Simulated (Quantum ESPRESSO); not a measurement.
# 1T-ZrSe2, 1 layer: parallel layout and speed, part 2 of 3

Which layout of ranks, pools and threads suits 1T-ZrSe2, 1 layer? The physics should not care; the clock does.

Quantum ESPRESSO 7.5; plane-wave DFT, PBE, SG15 norm-conserving pseudopotentials.

So far. Step 2 (Self-consistent run: 4 ranks, 4 pools, 1 thread a rank): Inside the slab this potential holds the local part of the pseudopotentials, which can be repulsive at the nuclei; only its value in the vacuum has a meaning of its own.

**3. SCF with pw.x: 4 ranks, 2 pools, 1 thread a rank**

Input file c1.in:

```
&control
  prefix = 'c1'
  outdir = './out'
  pseudo_dir = './pseudo'
  calculation = 'scf'
  tprnfor = .true.
/
&system
  ibrav = 0
  nat = 3
  ntyp = 2
  ecutwfc = 60
  ecutrho = 240
  occupations = 'smearing'
  smearing = 'fd'
  degauss = 0.004
  assume_isolated = 'esm'
  esm_bc = 'bc1'
/
&electrons
  conv_thr = 1e-07
  mixing_beta = 0.4
  electron_maxstep = 120
  mixing_mode = 'local-TF'
/
ATOMIC_SPECIES
  Se  78.9710  Se_ONCV_PBE-1.2.upf
  Zr  91.2240  Zr_ONCV_PBE-1.2.upf
CELL_PARAMETERS angstrom
  3.80000000000000 0.00000000000000 0.00000000000000
  -1.90000000000000 3.29089653438087 0.00000000000000
  0.00000000000000 0.00000000000000 20.46334616616166
ATOMIC_POSITIONS crystal
  Se  0.666666666667 0.333333333333 -0.084623163241
  Zr  0.000000000000 0.000000000000 0.000000000000
  Se  0.333333333333 0.666666666667 0.084623163241
K_POINTS automatic
  6 6 1 0 0 0
```

Run with:

```sh
> OMP_NUM_THREADS=1 mpirun -n 4 pw.x -nk 2 -in c1.in > c1.out
```

Log:

```text
[banner, memory and clock lines left out]
Program PWSCF v.7.5 starts
[...]
Message from routine setup:
[...]
number of electrons       =        24.00
     number of Kohn-Sham states=           16
     kinetic-energy cutoff     =      60.0000  Ry
     charge density cutoff     =     240.0000  Ry
[...]
number of k points=     7  Fermi-Dirac smearing, width (Ry)=  0.0040
[...]
Dense  grid:   108449 G-vectors     FFT dimensions: (  36,  36, 192)
[...]
negative rho (up, down):  2.833E-04 0.000E+00
     Starting wfcs are random
[...]
negative rho (up, down):  4.613E-04 0.000E+00
[...]
estimated scf accuracy    <       0.31102685 Ry
[...]
negative rho (up, down):  7.836E-04 0.000E+00
[...]
estimated scf accuracy    <       0.12503506 Ry
[...]
negative rho (up, down):  6.233E-05 0.000E+00
[...]
estimated scf accuracy    <       0.01329611 Ry
[...]
estimated scf accuracy    <       0.01351327 Ry
[...]
negative rho (up, down):  1.910E-07 0.000E+00
[...]
estimated scf accuracy    <       0.00667838 Ry
[...]
negative rho (up, down):  3.510E-06 0.000E+00
[...]
estimated scf accuracy    <       0.00147992 Ry
[...]
estimated scf accuracy    <       0.00441333 Ry
[...]
estimated scf accuracy    <       0.00210168 Ry
[...]
estimated scf accuracy    <       0.00055328 Ry
[...]
negative rho (up, down):  1.309E-08 0.000E+00
[...]
estimated scf accuracy    <       0.00064140 Ry
[...]
negative rho (up, down):  1.777E-04 0.000E+00
[...]
estimated scf accuracy    <       0.00019278 Ry
[...]
negative rho (up, down):  2.672E-04 0.000E+00
[...]
estimated scf accuracy    <       0.00026435 Ry
[...]
negative rho (up, down):  2.768E-04 0.000E+00
[...]
estimated scf accuracy    <       0.00009601 Ry
[...]
negative rho (up, down):  2.792E-04 0.000E+00
[...]
estimated scf accuracy    <       0.00010684 Ry
[...]
negative rho (up, down):  3.751E-06 0.000E+00
[...]
estimated scf accuracy    <       0.00009017 Ry
[...]
negative rho (up, down):  8.125E-08 0.000E+00
[...]
estimated scf accuracy    <       0.00015796 Ry
[...]
negative rho (up, down):  2.577E-04 0.000E+00
[...]
estimated scf accuracy    <       0.00011344 Ry
[...]
negative rho (up, down):  1.433E-04 0.000E+00
[...]
estimated scf accuracy    <       0.00004442 Ry
[...]
negative rho (up, down):  2.889E-06 0.000E+00
[...]
estimated scf accuracy    <       0.00002522 Ry
[...]
negative rho (up, down):  2.570E-05 0.000E+00
[...]
estimated scf accuracy    <       0.00006194 Ry
[...]
negative rho (up, down):  2.661E-05 0.000E+00
[...]
estimated scf accuracy    <       0.00000968 Ry
[...]
negative rho (up, down):  1.296E-04 0.000E+00
[...]
estimated scf accuracy    <       0.00000650 Ry
[...]
negative rho (up, down):  7.902E-05 0.000E+00
[...]
estimated scf accuracy    <       0.00000359 Ry
[...]
negative rho (up, down):  3.407E-06 0.000E+00
[...]
estimated scf accuracy    <       0.00001613 Ry
[...]
negative rho (up, down):  4.229E-05 0.000E+00
[...]
estimated scf accuracy    <       0.00000060 Ry
[...]
negative rho (up, down):  1.260E-05 0.000E+00
[...]
estimated scf accuracy    <       0.00000061 Ry
[...]
negative rho (up, down):  2.954E-05 0.000E+00
[...]
estimated scf accuracy    <       0.00000109 Ry
[...]
negative rho (up, down):  1.732E-05 0.000E+00
[...]
estimated scf accuracy    <       0.00000067 Ry
[...]
the Fermi energy is    -5.4044 ev
!    total energy              =    -132.97708738 Ry
     estimated scf accuracy    <       0.00000006 Ry
     smearing contrib. (-TS)   =      -0.00062897 Ry
     internal energy E=F+TS    =    -132.97645841 Ry
[...]
one-electron contribution =     442.27874487 Ry
     hartree contribution      =    -225.60436386 Ry
     xc contribution           =     -19.92520733 Ry
     ewald contribution        =    -329.72563209 Ry
     convergence has been achieved in  29 iterations
[...]
Total force =     0.071958     Total SCF correction =     0.000283
[...]
```

The job ended after 21 s (4 MPI ranks of AMD EPYC 9R45, shared host; peak memory 0.42 GiB; 83 s of CPU time).

Read from the output:

```
Fermi energy                                                   : -5.404 eV
valence top, on the run's zero                                 : -5.453 eV
conduction bottom, on the run's zero                           : -5.324 eV
gap by band count                                              : 0.1286 eV
vacuum line at the lower end of the cell, over the valence top : 5.453 eV
vacuum line at the upper end of the cell, over the valence top : 5.453 eV
```

The program's own clock; routines nest. Time by routine:

```
     routine  wall time (s)  calls
       PWSCF          20.21      1
   electrons          19.52      1
     c_bands          12.07     29
     cegterg          10.64    120
       h_psi           8.82    909
        fftw           7.48  16542
    vloc_psi           7.28    909
     mix_rho           5.26     29
        ffts           2.59   3337
    sum_band           1.22     29
      calbec           0.82    925
    v_of_rho            0.8     30
h_psi:calbec            0.8    909
  add_vuspsi           0.69    909
```

Counted from each run's own zero (the valence top), the vacuum level differs from the first run's by -3 meV.

**4. Self-consistent run: 4 ranks, 1 pool, 1 thread a rank**

c2.in, as its differences from the input of step 3:

```diff
@@ -1,3 +1,3 @@
 &control
-  prefix = 'c1'
+  prefix = 'c2'
   outdir = './out'
```

Run with:

```sh
> OMP_NUM_THREADS=1 mpirun -n 4 pw.x -nk 1 -in c2.in > c2.out
```

Log:

```text
[banner, memory and clock lines left out]
Program PWSCF v.7.5 starts
[...]
Message from routine setup:
[...]
number of electrons       =        24.00
     number of Kohn-Sham states=           16
     kinetic-energy cutoff     =      60.0000  Ry
     charge density cutoff     =     240.0000  Ry
[...]
number of k points=     7  Fermi-Dirac smearing, width (Ry)=  0.0040
[...]
Dense  grid:   108449 G-vectors     FFT dimensions: (  36,  36, 192)
[...]
negative rho (up, down):  2.833E-04 0.000E+00
     Starting wfcs are random
[...]
negative rho (up, down):  2.459E-04 0.000E+00
[...]
estimated scf accuracy    <       0.37450232 Ry
[...]
negative rho (up, down):  7.746E-04 0.000E+00
[...]
estimated scf accuracy    <       0.13634282 Ry
[...]
negative rho (up, down):  2.082E-05 0.000E+00
[...]
estimated scf accuracy    <       0.00978457 Ry
[...]
negative rho (up, down):  1.145E-04 0.000E+00
[...]
estimated scf accuracy    <       0.01474303 Ry
[...]
negative rho (up, down):  8.472E-06 0.000E+00
[...]
estimated scf accuracy    <       0.03669236 Ry
[...]
estimated scf accuracy    <       0.00774153 Ry
[...]
estimated scf accuracy    <       0.00573672 Ry
[...]
estimated scf accuracy    <       0.00179100 Ry
[...]
estimated scf accuracy    <       0.00081304 Ry
[...]
estimated scf accuracy    <       0.00071879 Ry
[...]
estimated scf accuracy    <       0.00436008 Ry
[...]
negative rho (up, down):  7.223E-05 0.000E+00
[...]
estimated scf accuracy    <       0.00099100 Ry
[...]
negative rho (up, down):  1.226E-04 0.000E+00
[...]
estimated scf accuracy    <       0.00437971 Ry
[...]
negative rho (up, down):  6.745E-05 0.000E+00
[...]
estimated scf accuracy    <       0.00538002 Ry
[...]
negative rho (up, down):  6.918E-05 0.000E+00
[...]
estimated scf accuracy    <       0.01577106 Ry
[...]
negative rho (up, down):  5.167E-05 0.000E+00
[...]
estimated scf accuracy    <       0.01794945 Ry
[...]
negative rho (up, down):  6.996E-07 0.000E+00
[...]
estimated scf accuracy    <       0.02754575 Ry
[...]
negative rho (up, down):  1.473E-04 0.000E+00
[...]
estimated scf accuracy    <       0.00143314 Ry
[...]
negative rho (up, down):  4.549E-05 0.000E+00
[...]
estimated scf accuracy    <       0.00036494 Ry
[...]
negative rho (up, down):  5.443E-05 0.000E+00
[...]
estimated scf accuracy    <       0.00047968 Ry
[...]
negative rho (up, down):  6.392E-05 0.000E+00
[...]
estimated scf accuracy    <       0.00049740 Ry
[...]
negative rho (up, down):  3.969E-04 0.000E+00
[...]
estimated scf accuracy    <       0.00080410 Ry
[...]
negative rho (up, down):  2.254E-04 0.000E+00
[...]
estimated scf accuracy    <       0.00039760 Ry
[...]
negative rho (up, down):  1.906E-04 0.000E+00
[...]
estimated scf accuracy    <       0.00035992 Ry
[...]
negative rho (up, down):  5.544E-05 0.000E+00
[...]
estimated scf accuracy    <       0.00026335 Ry
[...]
negative rho (up, down):  2.710E-07 0.000E+00
[...]
estimated scf accuracy    <       0.00011107 Ry
[...]
negative rho (up, down):  8.375E-06 0.000E+00
[...]
estimated scf accuracy    <       0.00001931 Ry
[...]
negative rho (up, down):  6.627E-05 0.000E+00
[...]
estimated scf accuracy    <       0.00001973 Ry
[...]
negative rho (up, down):  2.827E-05 0.000E+00
[...]
estimated scf accuracy    <       0.00005699 Ry
[...]
negative rho (up, down):  3.029E-05 0.000E+00
[...]
estimated scf accuracy    <       0.00001086 Ry
[...]
negative rho (up, down):  1.111E-05 0.000E+00
[...]
estimated scf accuracy    <       0.00000299 Ry
[...]
negative rho (up, down):  2.168E-05 0.000E+00
[...]
estimated scf accuracy    <       0.00000078 Ry
[...]
negative rho (up, down):  1.435E-05 0.000E+00
[...]
estimated scf accuracy    <       0.00000071 Ry
[...]
negative rho (up, down):  6.687E-06 0.000E+00
[...]
estimated scf accuracy    <       0.00000035 Ry
[...]
the Fermi energy is    -5.4036 ev
!    total energy              =    -132.97708740 Ry
     estimated scf accuracy    <       0.00000007 Ry
     smearing contrib. (-TS)   =      -0.00062932 Ry
     internal energy E=F+TS    =    -132.97645808 Ry
[...]
one-electron contribution =     442.28427338 Ry
     hartree contribution      =    -225.60997489 Ry
     xc contribution           =     -19.92512448 Ry
     ewald contribution        =    -329.72563209 Ry
     convergence has been achieved in  35 iterations
[...]
Total force =     0.071966     Total SCF correction =     0.000516
[...]
```

The job ended after 19 s (4 MPI ranks; peak memory 0.33 GiB; 76 s of CPU time).

This step gave:

| Item | Value |
| --- | --- |
| valence top, on the run's zero | -5.452 eV |
| conduction bottom, on the run's zero | -5.323 eV |
| gap by band count | 0.1285 eV |
| vacuum line at the lower end of the cell, over the valence top | 5.452 eV |
| vacuum line at the upper end of the cell, over the valence top | 5.452 eV |

The program's own clock; routines nest. Time by routine:

| routine | wall time (s) | calls |
| --- | --- | --- |
| PWSCF | 18.48 | 1 |
| electrons | 17.85 | 1 |
| c_bands | 12.96 | 35 |
| cegterg | 12.19 | 252 |
| h_psi | 10.05 | 1792 |
| fftw | 8.78 | 35338 |
| vloc_psi | 8.47 | 1792 |
| mix_rho | 3.02 | 35 |
| ffts | 1.58 | 4011 |
| sum_band | 1.32 | 35 |
| calbec | 0.87 | 1820 |
| h_psi:calbec | 0.85 | 1792 |
| add_vuspsi | 0.67 | 1792 |
| v_of_rho | 0.55 | 36 |

Counted from each run's own zero (the valence top), the vacuum level differs from the first run's by -4 meV.

**5. Self-consistent run: 2 ranks, 2 pools, 2 threads a rank**

c3.in, as its differences from the input of step 4:

```diff
@@ -1,3 +1,3 @@
 &control
-  prefix = 'c2'
+  prefix = 'c3'
   outdir = './out'
```

Run with:

```sh
> OMP_NUM_THREADS=2 mpirun -n 2 pw.x -nk 2 -in c3.in > c3.out
```

Log:

```text
[banner, memory and clock lines left out]
Program PWSCF v.7.5 starts
[...]
Message from routine setup:
[...]
number of electrons       =        24.00
     number of Kohn-Sham states=           16
     kinetic-energy cutoff     =      60.0000  Ry
     charge density cutoff     =     240.0000  Ry
[...]
number of k points=     7  Fermi-Dirac smearing, width (Ry)=  0.0040
[...]
Dense  grid:   108449 G-vectors     FFT dimensions: (  36,  36, 192)
[...]
negative rho (up, down):  2.833E-04 0.000E+00
     Starting wfcs are random
[...]
negative rho (up, down):  3.105E-04 0.000E+00
[...]
estimated scf accuracy    <       0.32062434 Ry
[...]
negative rho (up, down):  1.236E-03 0.000E+00
[...]
estimated scf accuracy    <       0.13728489 Ry
[...]
negative rho (up, down):  6.207E-05 0.000E+00
[...]
estimated scf accuracy    <       0.00719876 Ry
[...]
estimated scf accuracy    <       0.01653281 Ry
[...]
negative rho (up, down):  2.829E-06 0.000E+00
[...]
estimated scf accuracy    <       0.01761373 Ry
[...]
negative rho (up, down):  2.036E-06 0.000E+00
[...]
estimated scf accuracy    <       0.00518098 Ry
[...]
estimated scf accuracy    <       0.00742068 Ry
[...]
estimated scf accuracy    <       0.00331291 Ry
[...]
estimated scf accuracy    <       0.00179245 Ry
[...]
negative rho (up, down):  2.680E-04 0.000E+00
[...]
estimated scf accuracy    <       0.00156866 Ry
[...]
negative rho (up, down):  6.201E-04 0.000E+00
[...]
estimated scf accuracy    <       0.00111042 Ry
[...]
negative rho (up, down):  4.100E-04 0.000E+00
[...]
estimated scf accuracy    <       0.00123827 Ry
[...]
negative rho (up, down):  4.535E-04 0.000E+00
[...]
estimated scf accuracy    <       0.00082733 Ry
[...]
negative rho (up, down):  1.980E-04 0.000E+00
[...]
estimated scf accuracy    <       0.00023102 Ry
[...]
negative rho (up, down):  4.662E-04 0.000E+00
[...]
estimated scf accuracy    <       0.00019216 Ry
[...]
negative rho (up, down):  1.111E-04 0.000E+00
[...]
estimated scf accuracy    <       0.00021782 Ry
[...]
negative rho (up, down):  8.349E-04 0.000E+00
[...]
estimated scf accuracy    <       0.00031421 Ry
[...]
negative rho (up, down):  2.058E-05 0.000E+00
[...]
estimated scf accuracy    <       0.00390375 Ry
[...]
negative rho (up, down):  2.145E-04 0.000E+00
[...]
estimated scf accuracy    <       0.00005102 Ry
[...]
negative rho (up, down):  1.440E-04 0.000E+00
[...]
estimated scf accuracy    <       0.00015377 Ry
[...]
negative rho (up, down):  7.373E-05 0.000E+00
[...]
estimated scf accuracy    <       0.00010137 Ry
[...]
negative rho (up, down):  1.306E-04 0.000E+00
[...]
estimated scf accuracy    <       0.00006088 Ry
[...]
negative rho (up, down):  5.598E-05 0.000E+00
[...]
estimated scf accuracy    <       0.00005124 Ry
[...]
negative rho (up, down):  5.533E-06 0.000E+00
[...]
estimated scf accuracy    <       0.00001356 Ry
[...]
negative rho (up, down):  6.833E-06 0.000E+00
[...]
estimated scf accuracy    <       0.00000395 Ry
[...]
negative rho (up, down):  2.879E-05 0.000E+00
[...]
estimated scf accuracy    <       0.00000046 Ry
[...]
the Fermi energy is    -5.4044 ev
!    total energy              =    -132.97708742 Ry
     estimated scf accuracy    <       0.00000004 Ry
     smearing contrib. (-TS)   =      -0.00062773 Ry
     internal energy E=F+TS    =    -132.97645969 Ry
[...]
one-electron contribution =     442.28164794 Ry
     hartree contribution      =    -225.60730062 Ry
     xc contribution           =     -19.92517492 Ry
     ewald contribution        =    -329.72563209 Ry
     convergence has been achieved in  27 iterations
[...]
Total force =     0.071915     Total SCF correction =     0.000174
[...]
```

Run time: 57 s. Hardware: 2 MPI ranks; peak memory 0.33 GiB; 2.3 min of CPU time.

Numbers from this step:

* valence top, on the run's zero: -5.453 eV
* conduction bottom, on the run's zero: -5.324 eV
* gap by band count: 0.1291 eV
* vacuum line at the lower end of the cell, over the valence top: 5.453 eV
* vacuum line at the upper end of the cell, over the valence top: 5.453 eV

The program's own clock; routines nest. Time by routine:

```csv
routine,wall time (s),calls
PWSCF,56.11,1
electrons,53.48,1
c_bands,42,27
cegterg,37.24,113
h_psi,35.61,889
fftw,35.33,17166
vloc_psi,33.55,889
mix_rho,5.64,27
sum_band,4.33,27
init_run,2.31,1
ffts,1.91,2983
v_of_rho,1.35,28
wfcinit,1.18,1
calbec,1.18,905
```

Counted from each run's own zero (the valence top), the vacuum level differs from the first run's by -3 meV.

**6. Ground state: 2 ranks, 1 pool, 2 threads a rank**

c4.in, as its differences from the input of step 5:

```diff
@@ -1,3 +1,3 @@
 &control
-  prefix = 'c3'
+  prefix = 'c4'
   outdir = './out'
```

Run with:

```sh
> OMP_NUM_THREADS=2 mpirun -n 2 pw.x -nk 1 -in c4.in > c4.out
```

Log:

```text
[banner, memory and clock lines left out]
Program PWSCF v.7.5 starts
[...]
Message from routine setup:
[...]
number of electrons       =        24.00
     number of Kohn-Sham states=           16
     kinetic-energy cutoff     =      60.0000  Ry
     charge density cutoff     =     240.0000  Ry
[...]
number of k points=     7  Fermi-Dirac smearing, width (Ry)=  0.0040
[...]
Dense  grid:   108449 G-vectors     FFT dimensions: (  36,  36, 192)
[...]
negative rho (up, down):  2.833E-04 0.000E+00
     Starting wfcs are random
[...]
negative rho (up, down):  3.545E-04 0.000E+00
[...]
estimated scf accuracy    <       0.29088579 Ry
[...]
negative rho (up, down):  7.748E-04 0.000E+00
[...]
estimated scf accuracy    <       0.12584901 Ry
[...]
negative rho (up, down):  5.593E-05 0.000E+00
[...]
estimated scf accuracy    <       0.02260557 Ry
[...]
negative rho (up, down):  5.120E-06 0.000E+00
[...]
estimated scf accuracy    <       0.02222371 Ry
[...]
estimated scf accuracy    <       0.00872494 Ry
[...]
negative rho (up, down):  2.125E-05 0.000E+00
[...]
estimated scf accuracy    <       0.00190704 Ry
[...]
estimated scf accuracy    <       0.00462821 Ry
[...]
estimated scf accuracy    <       0.00238352 Ry
[...]
estimated scf accuracy    <       0.00076427 Ry
[...]
negative rho (up, down):  5.974E-04 0.000E+00
[...]
estimated scf accuracy    <       0.00073760 Ry
[...]
negative rho (up, down):  2.023E-04 0.000E+00
[...]
estimated scf accuracy    <       0.00007510 Ry
[...]
negative rho (up, down):  2.772E-04 0.000E+00
[...]
estimated scf accuracy    <       0.00011524 Ry
[...]
negative rho (up, down):  1.867E-04 0.000E+00
[...]
estimated scf accuracy    <       0.00018080 Ry
[...]
negative rho (up, down):  2.174E-04 0.000E+00
[...]
estimated scf accuracy    <       0.00014886 Ry
[...]
negative rho (up, down):  1.819E-04 0.000E+00
[...]
estimated scf accuracy    <       0.00056698 Ry
[...]
negative rho (up, down):  5.639E-05 0.000E+00
[...]
estimated scf accuracy    <       0.00045592 Ry
[...]
negative rho (up, down):  5.521E-05 0.000E+00
[...]
estimated scf accuracy    <       0.00035665 Ry
[...]
negative rho (up, down):  3.246E-07 0.000E+00
[...]
estimated scf accuracy    <       0.00011006 Ry
[...]
negative rho (up, down):  1.010E-06 0.000E+00
[...]
estimated scf accuracy    <       0.00001918 Ry
[...]
negative rho (up, down):  5.540E-05 0.000E+00
[...]
estimated scf accuracy    <       0.00000086 Ry
[...]
negative rho (up, down):  1.651E-05 0.000E+00
[...]
estimated scf accuracy    <       0.00000202 Ry
[...]
negative rho (up, down):  6.709E-06 0.000E+00
[...]
estimated scf accuracy    <       0.00000685 Ry
[...]
negative rho (up, down):  3.100E-06 0.000E+00
[...]
estimated scf accuracy    <       0.00000467 Ry
[...]
negative rho (up, down):  9.396E-06 0.000E+00
[...]
estimated scf accuracy    <       0.00000082 Ry
[...]
negative rho (up, down):  1.089E-05 0.000E+00
[...]
estimated scf accuracy    <       0.00000023 Ry
[...]
the Fermi energy is    -5.4061 ev
!    total energy              =    -132.97708744 Ry
     estimated scf accuracy    <       0.00000004 Ry
     smearing contrib. (-TS)   =      -0.00062755 Ry
     internal energy E=F+TS    =    -132.97645989 Ry
[...]
one-electron contribution =     442.27989718 Ry
     hartree contribution      =    -225.60559914 Ry
     xc contribution           =     -19.92512584 Ry
     ewald contribution        =    -329.72563209 Ry
     convergence has been achieved in  26 iterations
[...]
Total force =     0.071982     Total SCF correction =     0.000503
[...]
```

It took 24 s on 2 MPI ranks; peak memory 0.27 GiB; 69 s of CPU time.

Numbers from this step:

* Fermi energy: -5.406 eV
* valence top, on the run's zero: -5.455 eV
* conduction bottom, on the run's zero: -5.325 eV
* gap by band count: 0.1292 eV
* vacuum line at the lower end of the cell, over the valence top: 5.455 eV
* vacuum line at the upper end of the cell, over the valence top: 5.455 eV

The program's own clock; routines nest. Time by routine:

| routine | wall time (s) | calls |
| --- | --- | --- |
| PWSCF | 23.79 | 1 |
| electrons | 22.71 | 1 |
| c_bands | 16.4 | 26 |
| cegterg | 15.18 | 189 |
| h_psi | 12.6 | 1563 |
| vloc_psi | 10.78 | 1563 |
| fftw | 10.54 | 29202 |
| mix_rho | 3.82 | 26 |
| ffts | 2.04 | 2959 |
| sum_band | 1.72 | 26 |
| calbec | 1.08 | 1591 |
| h_psi:calbec | 1.06 | 1563 |
| init_run | 0.95 | 1 |
| v_of_rho | 0.78 | 27 |

Counted from each run's own zero (the valence top), the vacuum level differs from the first run's by -1 meV.

(Continued in part 3 of 3.)

[Logs are printed without paths, hosts, clocks, repeated set-up lines and the standing remarks that a program may print on its own settings, such as how far it seeks lower states.]

[Hosts, paths, dates, database ids (printed as entryN), source tags and the programs' standing remarks are cut or masked in the printed files.]

[Maps of the electrostatic potential energy from the unnamed code leave out the sawtooth potential of an applied field or a dipole correction, so their vacuum need not be flat; planar profiles and work functions include it.]
